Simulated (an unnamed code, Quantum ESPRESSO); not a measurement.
# 1T-ZrSeTe, 1 layer: simulated STM images, part 4 of 4

Aim: filled- and empty-state images of 1T-ZrSeTe, 1 layer in the Tersoff-Hamann picture.

Quantum ESPRESSO 7.5; plane-wave DFT, PBE, GBRV ultrasoft pseudopotentials; geometry and cross-check by the unnamed code with PAW datasets.

So far. Step 2 (Geometry from the unnamed code): The relaxation lowers the energy by 50 meV an atom. Step 4 (Potential by pp.x): A straight line through the vacuum has a slope of 3 meV/Å; the tail of the density may enter that fit.

### Step 9. Image for the window 0 to 2.2 eV

The input, ildos3.in:

```
&inputpp
  prefix = 'nscf'
  outdir = './out'
  filplot = 'ildos3.dat'
  plot_num = 10
  emin = -0.709
  emax = 1.491
/
```

Run with:

```console
$ OMP_NUM_THREADS=1 mpirun -n 4 pp.x -in ildos3.in > ildos3.out
```

Read from the output:

| Item | Value |
| --- | --- |
| corrugation, 0 to 2.2 eV, current set at 2.5 Å | 0.9010 Å |
| corrugation, 0 to 2.2 eV, current set at 3.5 Å | 0.4620 Å |
| decay constant κ of the states from 0 to 2.2 eV (the density falls as exp(−2κz)) | 0.9905 Å⁻¹ |

Window 0 to 2.2 eV. The planar mean of the window's density by height over the top atom:

```csv
height over the top atom (Å),planar mean of the window's density (e/Å³)
1.50,0.00661
1.70,0.00444
1.90,0.00299
2.10,0.00201
2.30,0.00136
2.50,9.2e-4
2.70,6.2e-4
2.90,4.2e-4
3.10,2.8e-4
3.30,1.9e-4
3.50,1.3e-4
3.70,8.5e-5
3.90,5.7e-5
4.10,3.9e-5
4.30,2.6e-5
4.50,1.8e-5
4.70,1.2e-5
4.90,8.0e-6
```

Tip height over the top atom over a1 and a2. Window 0 to 2.2 eV about the Fermi level; constant current, set by the mean density at 2.5 Å.

Values in Å, 12 rows by 16 columns, each cell a mean:
```
1.99 2.10 2.25 2.38 2.50 2.58 2.63 2.65 2.64 2.61 2.54 2.45 2.32 2.18 2.04 1.96
2.15 2.30 2.44 2.56 2.65 2.71 2.74 2.74 2.72 2.67 2.59 2.48 2.33 2.18 2.06 2.04
2.33 2.47 2.60 2.69 2.76 2.79 2.80 2.79 2.75 2.68 2.59 2.46 2.31 2.17 2.11 2.18
2.47 2.60 2.69 2.77 2.82 2.83 2.83 2.80 2.74 2.65 2.54 2.41 2.26 2.17 2.20 2.32
2.56 2.67 2.74 2.79 2.83 2.83 2.80 2.76 2.68 2.58 2.46 2.32 2.21 2.19 2.28 2.42
2.59 2.68 2.74 2.78 2.79 2.77 2.74 2.67 2.58 2.46 2.34 2.22 2.16 2.23 2.35 2.48
2.58 2.65 2.69 2.71 2.71 2.68 2.62 2.54 2.43 2.31 2.20 2.12 2.14 2.25 2.37 2.48
2.52 2.57 2.59 2.59 2.57 2.53 2.46 2.37 2.27 2.16 2.09 2.08 2.13 2.24 2.35 2.44
2.40 2.43 2.44 2.43 2.39 2.34 2.28 2.21 2.15 2.10 2.09 2.10 2.15 2.22 2.28 2.34
2.23 2.24 2.24 2.22 2.20 2.19 2.18 2.19 2.20 2.20 2.20 2.19 2.18 2.18 2.19 2.21
2.05 2.05 2.06 2.09 2.16 2.22 2.28 2.33 2.36 2.36 2.34 2.29 2.23 2.16 2.10 2.06
1.94 1.98 2.07 2.18 2.30 2.40 2.46 2.50 2.52 2.50 2.46 2.39 2.28 2.17 2.05 1.97
```
Columns: a1 from 0 to 0.972; rows upwards: a2 from 0 to 0.972.

### Step 10. The same in the unnamed code

A second code with its own PAW datasets, on the same atoms.

Level of this step: plane-wave DFT, PBE, unnamed-code PAW (unnamed code).

The input, input.yaml:

```yaml
crystal:
  lattice:
    - [3.885, 0.0, 0.0]
    - [-1.9425, 3.3645086937, 0.0]
    - [0.0, 0.0, 19.621984967]
  atoms:
    - { symbol: Te, position: [0.6666666667, 0.3333333333, 0.4130837905] }
    - { symbol: Zr, position: [0.0, 0.0, 0.5093510274] }
    - { symbol: Se, position: [0.3333333333, 0.6666666667, 0.5848720077] }
kpoints:
  mp_grid: { grid: [18, 18, 1] }
hamiltonian:
  xc: pbe
scf:
  occupations: { method: fermi_dirac, width: 0.05 }
  convergence: { dr2_threshold: 1.0e-08 }
output:
  band_densities:
    - { e_range: [-1.0, 0.0] }
    - { e_range: [0.0, 1.0] }
    - { e_range: [-0.3, 0.0] }
    - { e_range: [0.0, 2.2] }
  write_potential: true
  write_density: true
  volumetric_format: npy
```

Run with:

```console
$ dft run input.yaml --threads 4 --pin off --max-ram 8192MiB --backend cpu --events-out ev --progress --plain --runs-dir out
```

Numbers of over 12 decimals in the logs are rounded to 6 here.

The program printed:

```text
[...]
Crystal: 3 atoms, lattice volume = 256.481 Å³
Basis set: ecut = 420 eV, 5057 PW (Γ)
Bands: 27, of which v1, the nominal top of the filled ones, is band 22 counted from 1 (21 counted from 0)
Symmetry: 6 space group operations
[...]
k-points: 37 of 324 (time reversal used)
[...]
SCF iter   1: F=—  HF=-16636.242093 eV  |F-HF|=—  |Δ(HF+E_count)|=         —  Δρ=1.49e-3  dr2=4.12e-2  ethr=1.77e-3  ⟨swp⟩=7.8  Hψ=4833  notcnv=0
[...]
SCF iter   8: F=-16636.238952 eV  HF=-16636.238952 eV  |F-HF|=1.16e-9  |Δ(HF+E_count)|=   1.86e-8  Δρ=5.49e-7  dr2=6.77e-10  ethr=2.27e-11  ⟨swp⟩=2.5  Hψ=2013  notcnv=0
SCF 1 converged in 8 iterations: F = -16636.238952 eV  dr2 = 6.77e-10
[...]
NSCF: frozen V_eff on 37 k-points
WARN: The output density's exchange-correlation potential varies sharply where the density is thin. Do not read a vacuum level from v_tot or v_xc, or from such a field of the output density. On a cell that repeats whose density bears no net charge and no dipole along the vacuum's axis use v_es (v_loc + v_h of the components); under efield.dipole_correction with no amplitude use v_es + v_field, which holds any externa [...]
SCF converged after 8 iterations
Free energy (F): -16636.238952 eV
[...]
Internal energy: -16636.233486 eV  (E = F + TS)
E sigma→0 (E₀):  -16636.236219 eV
Entropy (-TS):   -0.005466 eV (-1.822 meV/atom)
Fermi energy:    -0.145816 eV
[...]
--- Band table (eV; the first three rows and the last of 37) ---
  k-point 0: bands = [... 18 lower, -2.9548, -1.7723, 0.0601, 0.0601, 0.4896, 0.4896, 0.9881, 3.5961, ... 1 higher]
  k-point 1: bands = [... 18 lower, -2.9447, -1.6849, -0.3268, -0.1484, 0.5873, 0.7043, 1.1022, 3.4395, ... 1 higher]
  k-point 2: bands = [... 18 lower, -2.9181, -1.5349, -0.9705, -0.4556, 0.5675, 1.0255, 1.3183, 3.0726, ... 1 higher]
  k-point 36: bands = [... 18 lower, -3.7174, -2.6720, -2.6142, -2.3623, 1.2400, 1.5141, 1.6808, 3.2057, ... 1 higher]
--- Band densities, each state counted as filled ---
  window                                       electrons  max residual (eV)  cut levels
  e_range: [-1, 0]                              0.555556             1.7e-5           0
  e_range: [0, 1]                               1.746914             4.9e-4           0
  e_range: [-0.3, 0]                            0.111111             1.6e-5           0
  e_range: [0, 2.2]                             5.475309             1.6e-6           0
```

Run time: 12 s. Hardware: 4 threads; peak memory 0.7 GiB; 46 s of CPU time.

Read from the output:

- free energy: -16636.2390 eV
- energy at zero smearing: -16636.2362 eV
- smearing term TS: 0.005466 eV
- Fermi energy: -0.1458 eV
- corrugation, -1 to 0 eV, current set at 2.5 Å: 0.3663 Å
- corrugation, -1 to 0 eV, current set at 3.5 Å: 0.1168 Å
- decay constant κ of the states from -1 to 0 eV (the density falls as exp(−2κz)): 1.275 Å⁻¹
- apparent barrier height (κ/0.512)², -1 to 0 eV: 6.193 eV
- corrugation, 0 to 1 eV, current set at 2.5 Å: 0.8522 Å
- corrugation, 0 to 1 eV, current set at 3.5 Å: 0.6419 Å
- decay constant κ of the states from 0 to 1 eV (the density falls as exp(−2κz)): 1.198 Å⁻¹
- apparent barrier height (κ/0.512)², 0 to 1 eV: 5.472 eV
- corrugation, -0.3 to 0 eV, current set at 2.5 Å: 0.8458 Å
- corrugation, -0.3 to 0 eV, current set at 3.5 Å: 0.5774 Å

Tip height over the top atom over a1 and a2. Window -1 to 0 eV about the Fermi level; constant current, set by the mean density at 2.5 Å.

Ten even steps from '_' (2.23 Å) to '@' (2.60 Å):
```
__..::==++**##%%@@@@@@@@@@@@@@@@@@@@@@%%##**++==::..__
..::==++**##%%@@@@@@@@@@@@@@@@@@@@@@@@%%##**++==::..__
::==++**%%%%@@@@@@@@@@@@@@@@@@@@@@@@@@%%%%**++==::....
==++**%%%%@@@@@@@@@@@@@@@@@@@@@@@@@@@@%%%%**++==::::::
++**##%%@@@@@@@@@@%%%%%%%%%%@@@@@@@@@@%%##**++--------
**##%%@@@@@@@@@@%%########%%@@@@@@@@@@%%##**++------++
##%%@@@@@@@@@@%%##**++**##%%@@@@@@@@@@%%##**==----==**
%%@@@@@@@@@@%%##++====++##%%@@@@@@@@@@%%**++======++**
%%@@@@@@@@%%##**======**##%%@@@@@@@@%%##**++====++**##
@@@@@@@@@@%%##++====++##%%@@@@@@@@@@%%##++======++##%%
@@@@@@@@@@%%##**++**##%%@@@@@@@@@@%%##**++====++**##%%
@@@@@@@@@@%%########%%@@@@@@@@@@%%%%**++==--==++**%%%%
@@@@@@@@@@%%%%%%%%%%@@@@@@@@@@@@%%##++==----==++##%%@@
@@@@@@@@@@@@@@@@@@@@@@@@@@@@@@%%##++==--::--==++##%%@@
@@@@@@@@@@@@@@@@@@@@@@@@@@@@%%##**==--::::--==**##%%@@
@@@@@@@@@@@@@@@@@@@@@@@@%%%%##**==--......--==**##%%%%
@@@@@@@@@@@@@@@@@@@@@@%%%%##++==--..____..--==++##%%%%
%%@@@@@@@@@@@@@@@@%%%%##**++==--..______..--==++**##%%
%%%%%%%%%%%%%%%%%%####**++==--::..____..::--==++**####
######%%%%######****++++==--::::......::::--==++++****
****************++++====--------------------====++++**
++++++++++++++======================================++
==========------======++++++++****++++++++======------
::::::::::------==++++****##########****++++==------::
........::----==++**####%%%%%%%%%%%%####**++==----::..
______..::--++****##%%%%%%@@@@@@%%%%%%##****++--::..__
____..::==++**##%%%%@@@@@@@@@@@@@@@@%%%%##**++==::..__
```
Columns: a1 from 0 to 0.963; rows upwards: a2 from 0 to 0.963.

Tip height over the top atom over a1 and a2. Window -1 to 0 eV about the Fermi level; constant current, set by the mean density at 3.5 Å.

Values in Å, 12 rows by 16 columns, each cell a mean:
```
3.43 3.45 3.48 3.50 3.52 3.53 3.53 3.53 3.53 3.53 3.53 3.51 3.49 3.46 3.44 3.43
3.46 3.48 3.51 3.52 3.53 3.53 3.52 3.52 3.53 3.53 3.53 3.51 3.49 3.47 3.45 3.44
3.49 3.51 3.52 3.53 3.52 3.51 3.50 3.51 3.52 3.53 3.53 3.51 3.49 3.47 3.46 3.47
3.52 3.53 3.53 3.52 3.50 3.49 3.49 3.50 3.52 3.53 3.53 3.51 3.49 3.48 3.48 3.49
3.53 3.53 3.53 3.51 3.49 3.49 3.50 3.52 3.53 3.53 3.52 3.50 3.48 3.48 3.50 3.51
3.53 3.53 3.53 3.51 3.51 3.51 3.53 3.53 3.53 3.52 3.50 3.49 3.48 3.49 3.51 3.52
3.53 3.53 3.53 3.53 3.53 3.53 3.53 3.53 3.52 3.50 3.48 3.47 3.48 3.49 3.51 3.52
3.52 3.53 3.53 3.52 3.52 3.52 3.52 3.51 3.50 3.48 3.47 3.47 3.47 3.49 3.51 3.52
3.50 3.50 3.50 3.50 3.50 3.50 3.49 3.49 3.48 3.47 3.47 3.47 3.48 3.49 3.49 3.50
3.47 3.47 3.47 3.47 3.48 3.48 3.48 3.48 3.49 3.49 3.49 3.48 3.48 3.48 3.48 3.47
3.44 3.44 3.45 3.46 3.47 3.48 3.50 3.51 3.51 3.51 3.51 3.50 3.49 3.47 3.46 3.45
3.42 3.43 3.45 3.47 3.49 3.51 3.52 3.53 3.53 3.53 3.52 3.51 3.49 3.47 3.45 3.43
```
Columns: a1 from 0 to 0.963; rows upwards: a2 from 0 to 0.963.

### Step 11. Self-consistent run, with K_POINTS = [4, 4, 1]

How much does a setting matter? One run is repeated with a change.

Level of this step: plane-wave DFT, PBE, GBRV ultrasoft pseudopotentials (Quantum ESPRESSO 7.5).

The input, scf.w0.in:

```
&control
  prefix = 'scf.w0'
  outdir = './out'
  pseudo_dir = './pseudo'
  calculation = 'scf'
  tprnfor = .true.
/
&system
  ibrav = 0
  nat = 3
  ntyp = 3
  ecutwfc = 40
  ecutrho = 200
  occupations = 'smearing'
  smearing = 'gaussian'
  degauss = 0.01
/
&electrons
  conv_thr = 1e-07
  mixing_beta = 0.4
  electron_maxstep = 120
  mixing_mode = 'local-TF'
/
ATOMIC_SPECIES
  Te  127.6000  te_pbe_v1.uspp.F.UPF
  Zr  91.2240  zr_pbe_v1.uspp.F.UPF
  Se  78.9710  se_pbe_v1.uspp.F.UPF
CELL_PARAMETERS angstrom
  3.88499999999853 0.00000000000000 0.00000000000000
  -1.94249999999927 3.36450869370127 0.00000000000000
  0.00000000000000 0.00000000000000 19.62198496700000
ATOMIC_POSITIONS crystal
  Te  0.666666666667 0.333333333333 0.413083790537
  Zr  0.000000000000 -0.000000000000 0.509351027381
  Se  0.333333333333 0.666666666667 0.584872007682
K_POINTS automatic
  4 4 1 0 0 0
```

Run with:

```console
$ OMP_NUM_THREADS=1 mpirun -n 4 pw.x -nk 1 -in scf.w0.in > scf.w0.out
```

The program printed:

```text
[banner, memory and clock lines left out]
Program PWSCF v.7.5 starts
[citation notice left out]

[...]
Message from routine setup:
[...]
bravais-lattice index     =            0
     lattice parameter (alat)  =       7.3416  a.u.
     unit-cell volume          =    1730.8212 (a.u.)^3
     number of atoms/cell      =            3
     number of atomic types    =            3
     number of electrons       =        24.00
     number of Kohn-Sham states=           16
     kinetic-energy cutoff     =      40.0000  Ry
     charge density cutoff     =     200.0000  Ry
     scf convergence threshold =      1.0E-07
     mixing beta               =       0.4000
     number of iterations used =            8  local-TF  mixing
     Exchange-correlation= SLA  PW   PBE  PBE
                           (   1   4   3   4   0   0   0)

[...]
PseudoPot. # 1 for Te read from file:
     ./pseudo/te_pbe_v1.uspp.F.UPF
     Pseudo is Ultrasoft + core correction, Zval =  6.0
     Generated by new atomic code, or converted to UPF format
     Using radial grid of  891 points,  5 beta functions with:
                l(1) =   0
                l(2) =   0
                l(3) =   1
                l(4) =   1
                l(5) =   2
     Q(r) pseudized with  6 coefficients,  rinner =    1.800   1.800   1.800
                                                       1.800   1.800

     PseudoPot. # 2 for Zr read from file:
     ./pseudo/zr_pbe_v1.uspp.F.UPF
     Pseudo is Ultrasoft + core correction, Zval = 12.0
     Generated by new atomic code, or converted to UPF format
     Using radial grid of  887 points,  6 beta functions with:
                l(1) =   0
                l(2) =   0
                l(3) =   1
                l(4) =   1
                l(5) =   2
                l(6) =   2
     Q(r) pseudized with  6 coefficients,  rinner =    1.200   1.200   1.200
                                                       1.200   1.200

     PseudoPot. # 3 for Se read from file:
     ./pseudo/se_pbe_v1.uspp.F.UPF
     Pseudo is Ultrasoft + core correction, Zval =  6.0
     Generated by new atomic code, or converted to UPF format
     Using radial grid of  877 points,  6 beta functions with:
                l(1) =   0
                l(2) =   0
                l(3) =   1
                l(4) =   1
                l(5) =   2
                l(6) =   2
     Q(r) pseudized with  8 coefficients,  rinner =    1.300   1.300   1.300
                                                       1.300   1.300

     atomic species   valence    mass     pseudopotential
     Te                6.00   127.60000     Te( 1.00)
     Zr               12.00    91.22400     Zr( 1.00)
     Se                6.00    78.97100     Se( 1.00)

      6 Sym. Ops. (no inversion) found

[...]
number of k points=     4  Gaussian smearing, width (Ry)=  0.0100
[...]
Dense  grid:    82859 G-vectors     FFT dimensions: (  36,  36, 180)

     Smooth grid:    59183 G-vectors     FFT dimensions: (  30,  30, 150)

     Initial potential from superposition of free atoms

     starting charge      23.9976, renormalised to      24.0000

     negative rho (up, down):  5.996E-02 0.000E+00
     Starting wfcs are   21 randomized atomic wfcs

     Self-consistent Calculation

     iteration #  1     ecut=    40.00 Ry     beta= 0.40
     Davidson diagonalization with overlap
     ethr =  1.00E-02,  avg # of iterations =  2.0

     Threshold (ethr) on eigenvalues was too large:
     Diagonalizing with lowered threshold

     Davidson diagonalization with overlap
     ethr =  3.64E-04,  avg # of iterations =  1.8

     negative rho (up, down):  5.962E-02 0.000E+00

     total energy              =    -169.50275762 Ry
     estimated scf accuracy    <       0.09428017 Ry

     iteration #  2     ecut=    40.00 Ry     beta= 0.40
[...]
negative rho (up, down):  6.013E-02 0.000E+00

[...]
total energy              =    -169.49226691 Ry
     estimated scf accuracy    <       0.04892870 Ry

     iteration #  3     ecut=    40.00 Ry     beta= 0.40
[...]
negative rho (up, down):  6.143E-02 0.000E+00

[...]
total energy              =    -169.49293638 Ry
     estimated scf accuracy    <       0.01487449 Ry

     iteration #  4     ecut=    40.00 Ry     beta= 0.40
[...]
negative rho (up, down):  6.216E-02 0.000E+00

[...]
total energy              =    -169.49320415 Ry
     estimated scf accuracy    <       0.00297102 Ry

     iteration #  5     ecut=    40.00 Ry     beta= 0.40
[...]
negative rho (up, down):  6.145E-02 0.000E+00

[...]
total energy              =    -169.49345303 Ry
     estimated scf accuracy    <       0.00143344 Ry

     iteration #  6     ecut=    40.00 Ry     beta= 0.40
[...]
negative rho (up, down):  6.155E-02 0.000E+00

[...]
total energy              =    -169.49353898 Ry
     estimated scf accuracy    <       0.00060109 Ry

[...]
iteration # 10     ecut=    40.00 Ry     beta= 0.40
[...]
negative rho (up, down):  6.193E-02 0.000E+00

[...]
total energy              =    -169.49367923 Ry
     estimated scf accuracy    <       0.00000848 Ry

     iteration # 11     ecut=    40.00 Ry     beta= 0.40
[...]
negative rho (up, down):  6.181E-02 0.000E+00

[...]
total energy              =    -169.49368594 Ry
     estimated scf accuracy    <       0.00000161 Ry

     iteration # 12     ecut=    40.00 Ry     beta= 0.40
[...]
negative rho (up, down):  6.184E-02 0.000E+00

[...]
total energy              =    -169.49368658 Ry
     estimated scf accuracy    <       0.00000033 Ry

     iteration # 13     ecut=    40.00 Ry     beta= 0.40
[...]
negative rho (up, down):  6.184E-02 0.000E+00

[...]
End of self-consistent calculation

          k = 0.0000 0.0000 0.0000 (  7425 PWs)   bands (ev):

   -50.5199 -28.5386 -28.4854 -28.4854 -13.8769 -11.9768  -5.0776  -3.5155
    -3.5155  -2.3667  -0.5557  -0.5557  -0.0622  -0.0622   0.4339   3.1656

          k = 0.0000 0.2887 0.0000 (  7407 PWs)   bands (ev):

   -50.5157 -28.5561 -28.5217 -28.5007 -13.5968 -11.6425  -4.5987  -4.2788
    -3.4160  -3.3691  -1.9837  -1.6247  -0.3369   1.0323   1.0951   2.3887

[...]
the Fermi energy is    -0.6679 ev

!    total energy              =    -169.49368663 Ry
     estimated scf accuracy    <       0.00000005 Ry
     smearing contrib. (-TS)   =      -0.00139636 Ry
     internal energy E=F+TS    =    -169.49229026 Ry

     The total energy is F=E-TS. E is the sum of the following terms:
     one-electron contribution =    -589.23117191 Ry
     hartree contribution      =     295.22107147 Ry
     xc contribution           =     -61.90882916 Ry
     ewald contribution        =     186.42663934 Ry

     convergence has been achieved in  13 iterations

     negative rho (up, down):  6.184E-02 0.000E+00

     Forces acting on atoms (cartesian axes, Ry/au):

     atom    1 type  1   force =     0.00000000    0.00000000   -0.00726210
     atom    2 type  2   force =     0.00000000    0.00000000    0.00231109
     atom    3 type  3   force =     0.00000000   -0.00000000    0.00495101

     Total force =     0.009088     Total SCF correction =     0.000455

[...]
```

The changed values were drawn from a wide range, not chosen for quality; the comparison shows what they did here together.

Beside the run it was changed from:

```csv
quantity,this run,unchanged run,difference
free energy (eV),-2306.079,-2306.196,0.12
SCF iterations,13,13,
```

The free energy moves by +39 meV an atom.

### Step 12. Summary of results

* corrugation, -1 to 0 eV, current set at 2.5 Å: 0.48 Å
* corrugation, 0 to 1 eV, current set at 2.5 Å: 0.86 Å
* corrugation, 0 to 1 eV, current set at 3.5 Å: 0.75 Å
* corrugation, 0 to 2.2 eV, current set at 2.5 Å: 0.90 Å
* corrugation, 0 to 2.2 eV, current set at 3.5 Å: 0.46 Å

The largest range of heights, 0.90 Å, belongs to the window 0 to 2.2 eV. For filled states (-1 to 0 eV) the brightest point lies 0.8 Å, in the plane, from a top Se atom, and the map's contrast (largest over least) is 4.6. For empty states (0 to 1 eV) the brightest point lies 0.1 Å, in the plane, from a top Se atom, and the map's contrast (largest over least) is 9.2. Corrugations from the two codes differ by at most 0.11 Å; the cause was not traced. The images are Tersoff-Hamann maps for an s-wave tip at heights below those of a real microscope, with no tip-induced band bending. Spin-orbit coupling is left out; depending on the atoms that carry the levels of interest, it can split and shift them by tens to hundreds of meV.

[Logs are printed without paths, hosts, clocks, repeated set-up lines and the standing remarks that a program may print on its own settings, such as how far it seeks lower states.]

[Hosts, paths, dates, database ids (printed as entryN), source tags and the programs' standing remarks are cut or masked in the printed files.]

[Maps of the electrostatic potential energy from the unnamed code leave out the sawtooth potential of an applied field or a dipole correction, so their vacuum need not be flat; planar profiles and work functions include it.]
